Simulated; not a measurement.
# Band gap of AsP (puckered monolayer) from density functionals to GW, part 2 of 2

What gap does each level of theory give for AsP (puckered monolayer), and in what time?

Density functionals, hybrids and G0W0, plane waves, PAW. Known limits of the many-body steps: finite bands, screening cutoff and k mesh; no spin-orbit coupling in G0W0; screening cutoff under 40 eV in some runs; crude mesh.

So far. Step 5 (HSE06 on the 4×4×1 mesh): Over mesh and listed points the gap is 0.984 eV, from k = (0.350, 0.000, 0.000) to k = Γ. The least direct gap found is 1.329 eV, at k = Γ. On the 4×4×1 mesh alone the same run gives 1.329 eV, so that mesh misses an edge of HSE06: 1.329 − 0.984 = +0.345 eV. HSE06 against PBEsol: 0.984 − 0.399 = +0.585 eV. The runs also differ in mesh (4×6×1 and 4×4×1), so how much of this comes from the functional alone is not known.

In doubt: masses and optical values from hybrid runs of this build are listed as unsure (step 8), which bears on the screening that GW takes from such a start.

## (7) G0W0@PBEsol, 4×4×1 mesh, 831 empty bands, screening to 90 eV, PAW set soft_1 files

G0W0 replaces the xc potential by a self-energy built once from the orbitals of the start. Levels are corrected in the window of bands that the input names, at points of the mesh.

This step: G0W0 on PBEsol, plane waves, PAW; PAW set soft_1.

File input.yaml:

```yaml
crystal:
  lattice:
    - [4.3684249849, 0.0, 0.0]
    - [0.0, 3.5070573248, 0.0]
    - [0.0, 0.0, 28.0]
  atoms:
    - { symbol: P, position: [0.0561186001, 0.0, 0.5382768935] }
    - { symbol: As, position: [0.4195760041, 0.5, 0.5427027093] }
    - { symbol: As, position: [0.5804239959, 0.5, 0.4572972907] }
    - { symbol: P, position: [0.9438813999, 0.0, 0.4617231065] }
  periodic: [true, true, false]
kpoints:
  mp_grid: { grid: [4, 4, 1] }
hamiltonian:
  xc: pbesol
  pseudopotentials: { kind: paw, paw: { folder: soft_1 }, xc_functional: pbe }
scf:
  occupations: { method: fixed }
  convergence: { dr2_threshold: 1.0e-10 }
gw:
  n_empty_bands: 831
  ecut_chi: 90.0
  qp_bands: [v2, c2]
  qp_kpoints: band_edges
  screening: { model: contour_deformation }
```

On the command line:

```bash
> dft run input.yaml --threads 4 --pin off --max-ram 17510MiB --backend cpu --events-out ev --progress --plain --runs-dir out
```

Numbers of over 12 decimals in the logs are rounded to 6 here.

What it wrote:

```text
[...]
Crystal: 4 atoms, lattice volume = 428.969 Å³
Basis set: ecut = 420 eV, 8397 PW (Γ)
Bands: 24, of which v1, the nominal top of the filled ones, is band 20 counted from 1 (19 counted from 0)
Symmetry: 4 space group operations
[...]
k-points: 9 of 16
[...]
1    22     -3.3400    -8.9900    -3.6617   -12.9879  0.6688    -2.9811    -3.0038  root
[...]
6    19     -5.5193   -15.4150     0.6986   -14.4531  0.6596    -5.7940    -5.7826  root
     6    20     -5.0846   -14.4212     0.4054   -13.7421  0.6658    -5.3715    -5.3582  root
     6    21     -3.0882   -10.2595    -3.4836   -14.0636  0.6621    -2.7479    -2.7677  root
     6    22     -2.6317   -10.2697    -3.6522   -14.2578  0.6591    -2.2748    -2.2959  root
[key lines of the parts left out:]
SCF converged after 10 iterations
Free energy (F): -11105.681198 eV
Fermi energy:    -4.678122 eV
```

Elapsed: 9.6 min, on 4 threads of Arm Neoverse V1, shared host; peak memory 6.3 GiB; 36 min of CPU time.

Numbers from this step:

- bands summed: 851
- plane waves in the screening matrix: 865
- G0W0 gap over the corrected points: 1.280 eV
- k of the valence top: 0, 0, 0
- k of the conduction bottom: 0, 0, 0
- starting gap on the mesh: 0.6688 eV
- Z at the valence top: 0.6595
- Z at the conduction bottom: 0.6774
- least direct G0W0 gap over the corrected points: 1.280 eV

Over 6 of 9 irreducible mesh points the G0W0 gap is 1.280 eV, direct, at k = Γ. The PBEsol gap of this run on the mesh is 0.669 eV. The two states that bound the G0W0 gap lie that far apart at the start, so the correction of the gap is 1.280 − 0.669 = +0.611 eV.

## (8) G0W0@HSE06, 4×4×1 mesh, 386 empty bands, screening to 54 eV, PAW set soft_1 files

This step: G0W0 on HSE06, plane waves, PAW; PAW set soft_1.

input.yaml, the sections that differ from step 7:

```yaml
hamiltonian:
  xc: hse06
  pseudopotentials: { kind: paw, paw: { folder: soft_1 } }
scf:
  occupations: { method: fixed }
gw:
  n_empty_bands: 386
  ecut_chi: 54.0
  qp_bands: [v2, c2]
  qp_kpoints: band_edges
  screening: { model: contour_deformation }
# crystal, kpoints: as in step 7
```

What it wrote:

```text
[...]
Crystal: 4 atoms, lattice volume = 428.969 Å³
Basis set: ecut = 420 eV, 8397 PW (Γ)
Bands: 24, of which v1, the nominal top of the filled ones, is band 20 counted from 1 (19 counted from 0)
Symmetry: 4 space group operations
[...]
k-points: 9 of 16
[...]
SCF iter   5: F=-11223.372116 eV  HF=-11223.372129 eV  |F-HF|=1.24e-5  |Δ(HF+E_count)|=   4.75e-5  Δρ=1.23e-4  dr2=3.86e-5  ethr=7.49e-7  ⟨swp⟩=3.4  Hψ=663  notcnv=0
[...]
1    21     -3.0312    -7.1780    -3.0710   -10.6069  0.7643    -2.6683    -2.6732  root
     1    22     -3.0052    -8.6778    -3.2446   -12.3990  0.7583    -2.5193    -2.5287  root
[...]
6    19     -5.8298   -15.6672     0.9495   -14.7266  0.7500    -5.8209    -5.8209  root
     6    20     -5.3333   -14.7626     0.7331   -13.9649  0.7549    -5.3980    -5.3978  root
     6    21     -2.7733    -9.7738    -3.1681   -13.4695  0.7532    -2.2337    -2.2457  root
     6    22     -2.2703    -9.8468    -3.2456   -13.6271  0.7518    -1.7228    -1.7357  root
[key lines of the parts left out:]
Free energy (F): -11226.490676 eV
Fermi energy:    -5.062003 eV
```

Wall time 10 min (4 threads); peak memory 6.5 GiB; 39 min of CPU time.

Numbers from this step:

```
bands summed                                    : 406
plane waves in the screening matrix             : 385
G0W0 gap over the corrected points              : 1.722 eV
k of the valence top                            : 0, 0, 0
k of the conduction bottom                      : 0, 0, 0
starting gap on the mesh                        : 1.329 eV
Z at the valence top                            : 0.7503
Z at the conduction bottom                      : 0.7679
least direct G0W0 gap over the corrected points : 1.722 eV
```

Over 6 of 9 irreducible mesh points the G0W0 gap is 1.722 eV, direct, at k = Γ. The HSE06 gap of this run on the mesh is 1.329 eV. The two states that bound the G0W0 gap lie that far apart at the start, so the correction of the gap is 1.722 − 1.329 = +0.393 eV. G0W0@HSE06 against G0W0@PBEsol with 406 bands (a further run, in the table below): 1.722 − 1.170 = +0.552 eV, with the same mesh, files and cutoffs, and both edges at the same k points.

## (9) The ladder

Each gap is the least one over the points named; times are wall times on shared hosts, not benchmarks. A G0W0 time includes the run's own self-consistent start. Runs with listed points see these and the mesh alone, so an edge that moves elsewhere is missed. Rows marked * are further runs, not shown as steps, whose inputs differ from the G0W0 step on the same start in the columns given; solver thresholds can differ too. Rows marked ? have an edge level that the program doubts.

```
        level   mesh       files, cutoff  bands summed, screening                            points  gap (eV)            valence top  conduction bottom  least direct gap (eV)     time
       PBEsol  4×6×1  soft_1 PAW, 420 eV                        -                     mesh and path     0.399  (0.350, 0.000, 0.000)                  Γ                  0.668    5.7 s
   PBEsol+SOC  6×8×1  soft_1 PAW, 420 eV                        -                     mesh and path     0.397  (0.350, 0.000, 0.000)                  Γ                  0.663     69 s
       r2SCAN  6×8×1  soft_1 PAW, 500 eV                        -            mesh and listed points     0.609  (0.350, 0.000, 0.000)                  Γ                  0.879     13 s
        HSE06  4×4×1  soft_1 PAW, 420 eV                        -            mesh and listed points     0.984  (0.350, 0.000, 0.000)                  Γ                  1.329     98 s
         PBE0  4×4×1  soft_1 PAW, 420 eV                        -            mesh and listed points     1.581  (0.350, 0.000, 0.000)                  Γ                  2.014     89 s
G0W0@PBEsol*?  4×4×1  soft_1 PAW, 420 eV               156, 27 eV    6 of 9 irreducible mesh points     0.996                      Γ                  Γ                  0.996     29 s
 G0W0@PBEsol*  4×4×1  soft_1 PAW, 420 eV               406, 54 eV    6 of 9 irreducible mesh points     1.170                      Γ                  Γ                  1.170  2.1 min
  G0W0@PBEsol  4×4×1  soft_1 PAW, 420 eV               851, 90 eV    6 of 9 irreducible mesh points     1.280                      Γ                  Γ                  1.280  9.6 min
 G0W0@PBEsol*  6×8×1  soft_1 PAW, 420 eV               406, 54 eV  10 of 20 irreducible mesh points     0.971  (0.333, 0.000, 0.000)                  Γ                  1.244  7.2 min
 G0W0@PBEsol*  2×2×1  soft_1 PAW, 420 eV               406, 54 eV     all 4 irreducible mesh points     0.487                      Γ                  Γ                  0.487     40 s
   G0W0@HSE06  4×4×1  soft_1 PAW, 420 eV               406, 54 eV    6 of 9 irreducible mesh points     1.722                      Γ                  Γ                  1.722   10 min
```

## (10) Results

```yaml
pbesol_over_mesh_and_path: 0.399 eV
pbesol_soc_over_mesh_and_path: 0.397 eV
r2scan_over_mesh_and_listed_points: 0.609 eV
hse06_over_mesh_and_listed_points: 0.984 eV
pbe0_over_mesh_and_listed_points: 1.581 eV
g0w0_pbesol_851_bands_4x4x1_over_6_of_9_irreducible_mesh_points: 1.280 eV
g0w0_hse06_over_6_of_9_irreducible_mesh_points: 1.722 eV
known_limits: finite bands, screening cutoff and k mesh; no spin-orbit coupling in G0W0; screening cutoff under 40 eV in some runs; crude mesh
```

**Reading.** The rows run from 0.397 eV (PBEsol+SOC) to 1.722 eV (G0W0@HSE06). They differ in mesh, plane-wave cutoff, bands and screening cutoff of G0W0 and the points over which the gap was sought as well as in level, so only pairs that share these are like for like. PBE0 against HSE06: 1.581 − 0.984 = +0.597 eV, with the same mesh, files and cutoff, and both edges at the same k points. G0W0@HSE06 against G0W0@PBEsol with 406 bands: 1.722 − 1.170 = +0.552 eV, with the same mesh, files and cutoffs, and both edges at the same k points. G0W0@PBEsol (851 bands, 4×4×1) moves the gap of its own start on the mesh by 1.280 − 0.669 = +0.611 eV, between the same two levels. Over mesh and path, PBEsol puts the valence top at k = (0.350, 0.000, 0.000), where no G0W0 correction was computed. The G0W0 gap over the whole zone is therefore not known from this run; at its settings it can only be equal to or under the 1.280 eV found, and no correction is carried over from another point. For the start itself the gap is 0.399 eV over mesh and path and 0.669 eV on the mesh of the G0W0 run, in runs that differ in mesh (4×6×1 and 4×4×1). G0W0@HSE06 moves the gap of its own start on the mesh by 1.722 − 1.329 = +0.393 eV, between the same two levels. Over mesh and listed points, HSE06 puts the valence top at k = (0.350, 0.000, 0.000), where no G0W0 correction was computed. The G0W0 gap over the whole zone is therefore not known from this run; at its settings it can only be equal to or under the 1.722 eV found, and no correction is carried over from another point. For the start itself the gap is 0.984 eV over mesh and listed points and 1.329 eV on the mesh of the G0W0 run. What spin-orbit coupling does to the G0W0 levels was not computed, so no sum with the G0W0 gap is formed. For G0W0@PBEsol: from 156 bands and 27 eV to 851 bands and 90 eV the gap moves by 1.280 − 0.996 = +0.284 eV (rung by rung 0.996, 1.170, 1.280 eV); bands and screening cutoff rise together, so their parts are not told apart. An edge row is in doubt in the run with 156 bands, so no limit is drawn and it is not known. The other G0W0 rows are shown at one basis each (406 bands), so their distance from the limit is not known here. With the 6×8×1 mesh in place of the 4×4×1 mesh and all else as in the G0W0@PBEsol row with 406 bands, the gap differs by 0.971 − 1.170 = −0.199 eV, and that of the start by 0.444 − 0.669 = −0.225 eV; an edge lies at another k point, so this need not be the shift of one pair of states. With the 2×2×1 mesh in place of the 4×4×1 mesh and all else as in the G0W0@PBEsol row with 406 bands, the gap differs by 0.487 − 1.170 = −0.683 eV, and that of the start by 0.636 − 0.669 = −0.033 eV. The G0W0 runs are scalar-relativistic. G0W0 is shown with one set of atomic data (soft_1 PAW), so the error from the files is not known here. A screening cutoff under 40 eV is crude: G0W0@PBEsol with 156 bands at 27 eV. The 2×2×1 mesh is crude for this cell: the images of its supercell lie only 7 Å apart. Failed or unusable runs of this series, left out of the table: G0W0@PBEsol (4×4×1 mesh, soft_1 PAW files, 420 eV, 1527 empty bands) reached its time limit after 25 min.

[Paths, hosts, dates, memory and timing lines, banners, echoed tables and standing remarks are left out of the program output.]

[Logs are printed without paths, hosts, clocks, repeated set-up lines and the standing remarks that a program may print on its own settings, such as how far it seeks lower states.]

[Runs of the session that timed out or met a known fault of the program may be left out.]

[Cells called generated may have been cut or substituted from an entry of the Crystallography Open Database or the Materials Project.]

[Hosts, paths, dates, database ids (printed as entryN), source tags and the programs' standing remarks are cut or masked in the printed files.]
